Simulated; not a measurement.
# Molecular dynamics of random wurtzite alloy of AlN and GaN (72 atoms)

Wanted: a short trajectory of random wurtzite alloy of AlN and GaN (72 atoms) with its pair distributions.

Main program and level: unnamed code; Kohn-Sham DFT, PBE, PAW (set soft_2), plane waves.

### 1. The structure

The cell holds 72 atoms: 27 Ga, 36 N and 9 Al. Cell: a = 9.509 Å, b = 9.509 Å, c = 10.268 Å, α = 90.0°, β = 90.0°, γ = 120.0°. It derives from AlN (wurtzite) and GaN, repeated 3×3×2. Wurtzite AlN, 3 x 3 x 2 conventional cells, 27 of 36 Al sites given to Ga at random (x = 0.750), lattice by Vegard's rule (a = 3.17 Å, c = 5.134 Å); not relaxed, displaced by a Gaussian of 0.02 Å.

Before any run, some limits are plain. The host structure and its lattice constant were typed by rule, without a check against the phase diagram. Sampling is at Γ alone, for a cell whose shortest periodic width is 8 Å.

### 2. Dynamics started at 600 K

Without a thermostat the total energy must stay constant, which tests forces and time step. The time step is 1.0 fs.

input.yaml

```yaml
crystal:
  lattice:
    - [9.5094, 0.0, 0.0]
    - [-4.7547, 8.23538, 0.0]
    - [0.0, 0.0, 10.2684]
  atoms:
    - { symbol: Ga, position: [0.00175, 0.0021, 0.00105] }
    - { symbol: "N", position: [0.11097, 0.22508, 0.06127] }
    - { symbol: Al, position: [0.11106, 0.22216, 0.24814] }
    - { symbol: "N", position: [0.99678, 0.00157, 0.30975] }
    [... 62 atom lines left out ...]
    - { symbol: Ga, position: [0.77633, 0.88647, 0.24942] }
    - { symbol: "N", position: [0.66814, 0.66565, 0.31068] }
    - { symbol: Ga, position: [0.66676, 0.66094, 0.50283] }
    - { symbol: "N", position: [0.78006, 0.88809, 0.55718] }
    - { symbol: Ga, position: [0.77718, 0.88965, 0.74876] }
    - { symbol: "N", position: [0.66422, 0.66569, 0.81094] }
kpoints:
  mp_grid: { grid: [1, 1, 1] }
hamiltonian:
  xc: pbe
scf:
  occupations: { method: fixed }
output:
  forces: true
md:
  timestep: 1.0
  n_steps: 337
  ensemble: nve
  temperature: 600
  initial_velocities: maxwell_boltzmann
  seed: 6695
```

Run with:

```bash
> dft run input.yaml --threads 4 --pin off --max-ram 8192MiB --backend cpu --events-out ev --progress --plain --runs-dir out
```

Elapsed: 16 min, on 4 threads of AMD EPYC 7R13 (Zen 3), shared host; peak memory 1.2 GiB; 60 min of CPU time.

The program notes that it switched symmetry off.

The trajectory, sampled:

```csv
time (fs),T (K),potential (meV/atom),conserved (meV/atom)
0.0,600,0.0,0.00
22.0,381,27.9,0.04
45.0,301,38.2,0.07
67.0,350,32.0,0.06
90.0,430,21.7,0.04
112.0,401,25.4,0.05
135.0,343,32.8,0.06
157.0,365,30.0,0.06
180.0,383,27.7,0.05
202.0,399,25.6,0.05
225.0,374,28.9,0.05
247.0,345,32.6,0.06
270.0,327,34.9,0.07
292.0,389,27.0,0.06
315.0,384,27.6,0.05
337.0,397,25.9,0.04
```

Mean square displacement from the first frame to the last: Ga 0.012 Å², N 0.016 Å², Al 0.012 Å².

The mean square displacement by time lag:

```csv
time lag (fs),Al (Å²),Ga (Å²),N (Å²)
1.0,3.0e-5,1.2e-5,7.5e-5
8.0,0.00182,7.7e-4,0.00443
15.0,0.00574,0.00259,0.0129
22.0,0.0105,0.00523,0.0205
36.0,0.0176,0.0119,0.0205
43.0,0.0193,0.0154,0.0153
50.0,0.0201,0.0188,0.0121
57.0,0.0204,0.0219,0.0138
64.0,0.0204,0.0246,0.0194
71.0,0.0198,0.0268,0.0257
78.0,0.0188,0.0283,0.0292
92.0,0.0169,0.0292,0.0253
99.0,0.0168,0.0288,0.0216
106.0,0.0174,0.0280,0.0199
113.0,0.0184,0.0269,0.0207
120.0,0.0192,0.0256,0.0229
127.0,0.0192,0.0241,0.0247
134.0,0.0184,0.0227,0.0251
148.0,0.0154,0.0196,0.0217
155.0,0.0139,0.0181,0.0195
162.0,0.0130,0.0166,0.0176
169.0,0.0128,0.0154,0.0164
```

Over the second half of 337 fs the temperature averages 384 K with swings of 31 K r.m.s. The conserved energy stays within 0.09 meV/atom. From first frame to last N has the largest mean square displacement, 0.016 Å² at the end; the farthest move is 0.21 Å. The mean temperature of 384 K lies well off the 600 K of the input: without a thermostat, part of the starting kinetic energy flows into potential energy (about half from a start near a minimum). Over this window the atoms only vibrate about their places. The run spans 0.34 ps, too short for its means to be equilibrium values.

### 3. Local order late in the run

The g(r) is a mean over the second half; what follows it is taken at the last frame.

Density 5.43 g/cm³, 11.17 Å³ an atom.

Mean of 14 frames. Pair distribution functions g(r), in bins of 0.2 Å:

```csv
r (Å),total,N-N,N-Ga,N-Al,Ga-Ga,Ga-Al,Al-Al
1.70,0.04,0.00,0.01,0.29,0.00,0.00,0.00
1.90,4.07,0.00,7.75,9.27,0.00,0.00,0.00
2.10,0.63,0.00,1.56,0.34,0.00,0.00,0.00
2.30,0.00,0.00,0.00,0.00,0.00,0.00,0.00
2.50,0.00,0.00,0.00,0.00,0.00,0.00,0.00
2.70,0.00,0.00,0.00,0.00,0.00,0.00,0.00
2.90,0.15,0.44,0.03,0.02,0.10,0.07,0.06
3.10,3.79,6.77,0.45,0.42,6.96,8.17,7.92
3.30,1.83,3.45,0.38,0.42,3.51,2.62,2.36
3.50,0.28,0.02,0.57,0.53,0.00,0.00,0.00
3.70,2.16,0.00,4.27,4.44,0.00,0.00,0.00
3.90,0.47,0.00,0.97,0.83,0.00,0.00,0.00
4.10,0.00,0.01,0.00,0.00,0.01,0.00,0.00
4.30,0.45,0.61,0.33,0.33,0.53,0.55,0.47
4.50,1.98,1.88,2.00,2.04,1.98,2.08,1.72
4.70,0.51,0.18,0.89,0.82,0.12,0.14,0.18
4.90,1.31,0.06,2.54,2.63,0.06,0.05,0.00
5.10,0.34,0.45,0.22,0.18,0.43,0.53,0.54
5.30,0.52,1.15,0.00,0.00,0.93,0.94,0.59
5.50,2.00,3.79,0.01,0.00,4.05,4.67,2.96
5.70,0.72,0.54,1.00,0.97,0.35,0.39,0.20
5.90,1.29,1.07,1.55,1.60,0.98,0.94,1.32
6.10,1.21,1.80,0.56,0.55,1.98,1.78,2.10
6.30,1.01,1.07,0.92,0.95,1.19,0.97,1.47
6.50,1.04,0.30,1.83,1.75,0.22,0.23,0.35
6.70,1.18,0.00,2.33,2.41,0.00,0.00,0.00
6.90,0.49,0.43,0.62,0.54,0.33,0.34,0.21
7.10,1.26,1.51,0.93,0.95,1.63,1.73,1.55
```

Bonds by pair of elements; cutoffs follow the first minimum of g(r), held within bounds set by covalent radii, and pairs that aren't listed don't count as bonded:

```csv
pair A-B,cutoff (Å),bonds,mean length (Å),spread (Å),shortest (Å),B about A,A about B
N-Ga,2.43,108,1.96,0.048,1.84,3,4
N-Al,2.38,36,1.89,0.058,1.80,1,4
```

How many atoms have how many bonded neighbours:

```csv
element,mean,4
Al,4,9
Ga,4,27
N,4,36
```

Bond angles, per cent of each kind in bins of 5°:

```csv
angle (°),N-Ga-N,Ga-N-Ga,Al-N-Ga,N-Al-N,Al-N-Al
100–105,8.0,15.7,7.3,9.3,0.0
105–110,53.7,56.2,42.7,42.6,30.8
110–115,29.6,24.8,45.1,42.6,53.8
115–120,8.6,3.3,4.9,5.6,15.4
```

Bond angles (no mean is given where the spread exceeds 20°):

```csv
angle,count,mean (°),spread (°)
N-Ga-N,162,109,3.5
Ga-N-Ga,121,109,3.3
Al-N-Ga,82,110,3.5
N-Al-N,54,109,3.1
Al-N-Al,13,112,3.7
```

Rings of the network by King's shortest-path rule, up to 12 atoms, one path for each pair of neighbours; H, halogens, alkali and alkaline-earth atoms are left out, and the last column divides by all other atoms, bonded or not:

```csv
ring size (atoms),rings,per network atom
6,142,1.97
```

For some of the pairs, g(r) has its first main peak near 3.17 Å (N-N), 1.95 Å (N-Ga), 1.89 Å (N-Al), 3.17 Å (Ga-Ga), 3.15 Å (Ga-Al) and 3.14 Å (Al-Al). Counting bonds as in the table, all Al atoms have 4, all Ga atoms have 4 and all N atoms have 4 bonded neighbours. The N-Ga-N angle averages 109° with a spread of 4°. All rings counted have 6 atoms.

### 4. Single point at the last frame

The last frame is solved again with fuller output, to read the electronic structure of a thermally displaced geometry.

input.yaml

```yaml
crystal:
  lattice:
    - [9.5094, 0.0, 0.0]
    - [-4.7547, 8.23538, 0.0]
    - [0.0, 0.0, 10.2684]
  atoms:
    - { symbol: Ga, position: [0.0054, 0.00652, 0.99521] }
    - { symbol: "N", position: [0.11575, 0.22854, 0.06491] }
    - { symbol: Al, position: [0.11173, 0.22524, 0.25281] }
    - { symbol: "N", position: [0.01718, 0.01398, 0.30676] }
    [... 62 atom lines left out ...]
    - { symbol: Ga, position: [0.77495, 0.89531, 0.24672] }
    - { symbol: "N", position: [0.67509, 0.66356, 0.31295] }
    - { symbol: Ga, position: [0.6739, 0.67206, 0.49759] }
    - { symbol: "N", position: [0.7775, 0.89355, 0.56632] }
    - { symbol: Ga, position: [0.77353, 0.87991, 0.75661] }
    - { symbol: "N", position: [0.65487, 0.65739, 0.81501] }
kpoints:
  mp_grid: { grid: [1, 1, 1] }
hamiltonian:
  xc: pbe
scf:
  occupations: { method: fixed }
output:
  forces: true
  stress: true
  populations: intrinsic
  dos:
    method: { smearing: { sigma: 0.08 } }
    de: 0.1
    projected: { site_lists: { Al: [Al], Ga: [Ga], "N": ["N"] } }
  eigenvalues: true
  write_density: true
  write_potential: true
  volumetric_format: npy
  elf: true
```

It took 9.1 s on 4 threads; peak memory 1.2 GiB.

Read from the output:

- free energy: -120843.1999 eV
- free energy per atom: -1678.3778 eV/atom
- SCF cycles: 9
- pressure: 6.134 GPa
- r.m.s. force component: 0.7554 eV/Å
- longest force: 2.727 eV/Å
- Fermi energy: 9.193 eV
- gap (highest filled to lowest empty level): 2.286 eV

Length of the force by element:

```csv
element,coordination,atoms,mean length of the force (eV/Å),spread,least,most
Al,all,9,1.30,0.336,0.847,2.03
Ga,all,27,1.11,0.327,0.384,1.68
N,all,36,1.29,0.563,0.623,2.73
```

Intrinsic-atomic-orbital charges by element:

```csv
element,coordination,atoms,mean charge (e),spread,least,most
Al,all,9,1.13,0.0154,1.12,1.17
Ga,all,27,0.772,0.0105,0.746,0.793
N,all,36,-0.862,0.0687,-1.03,-0.769
```

Charge against the make-up of the first shell:

```csv
Al neighbours of N,atoms,mean charge (e)
0,12,-0.781
1,13,-0.865
2,10,-0.94
3,1,-1.03
```

Density of states as counts of states in windows of 1 eV (from the Fermi level), total and the larger projections:

```csv
from (eV),to (eV),total,N p,Ga p,Ga s,N s
-10,-8,0.0,0.0,0.0,0.0,0.0
-8,-7,0.3,0.1,0.0,0.1,0.0
-7,-6,8.1,4.4,0.6,2.6,0.1
-6,-5,42.9,23.8,3.8,9.8,2.5
-5,-4,27.6,16.9,5.5,1.1,1.0
-4,-3,17.0,11.1,1.3,1.4,1.5
-3,-2,34.7,26.7,5.0,0.4,0.3
-2,-1,57.0,46.7,6.4,0.5,0.3
-1,0,27.5,24.7,1.6,0.0,0.0
0,1,0.9,0.9,0.0,0.0,0.0
1,2,0.0,0.0,0.0,0.0,0.0
2,3,2.0,0.1,0.0,0.8,0.9
3,4,0.0,0.0,0.0,0.0,0.0
4,5,28.1,3.8,8.6,4.7,6.1
```

The curve was stored every 0.10 eV, coarse against its broadening of 0.08 eV, so these counts are rough.

With fixed occupations the program's Fermi level is the highest filled level; weight inside the gap is the broadening of levels at its edges.

Between -16 and -10 eV lie 342 more states.

The levels nearest the highest filled one (over half full), pooled over k-points and spins:

```csv
level less the highest filled one (eV),occupation
-0.472,2
-0.433,2
-0.403,2
-0.0479,2
-0.0043,2
0,2
2.29,0
4.34,0
4.42,0
4.46,0
4.58,0
4.68,0
```

Mean intrinsic-atomic-orbital charges: Al +1.13, Ga +0.77, N -0.86 e. The charge on N changes by -0.080 e for each Al neighbour that takes the place of another kind, on average.

### 5. Outcome

* mean temperature, second half: 383.7 K
* temperature swing, second half: 31.48 K
* slope of the conserved energy against time, by least squares: -0.0222 meV/atom/ps
* free energy per atom: -1678.3778 eV/atom
* density: 5.43 g/cm³
* pressure: 6.134 GPa
* r.m.s. force component: 0.7554 eV/Å
* gap (highest filled to lowest empty level): 2.286 eV
* wall time of the 2 DFT runs: 16 min

In words: Over the second half of 337 fs the temperature averages 384 K with swings of 31 K r.m.s. The conserved energy stays within 0.09 meV/atom. The mean temperature of 384 K lies well off the 600 K of the input: without a thermostat, part of the starting kinetic energy flows into potential energy (about half from a start near a minimum). The run spans 0.34 ps, too short for its means to be equilibrium values. Counting bonds as in the table, all Al atoms have 4, all Ga atoms have 4 and all N atoms have 4 bonded neighbours. Between filled and empty levels lie 2.29 eV at Γ alone; the mesh holds the band edges only if they fold onto it, so the gap at this level can be narrower or closed, while semilocal functionals tend to narrow gaps against experiment.

Caveats: The pressure of 6.1 GPa is that of one thermal frame at a volume set beforehand, without the kinetic term.

[Logs are printed without paths, hosts, clocks, repeated set-up lines and the standing remarks that a program may print on its own settings, such as how far it seeks lower states.]

[Hosts, paths, dates, database ids (printed as entryN), source tags and the programs' standing remarks are cut or masked in the printed files.]
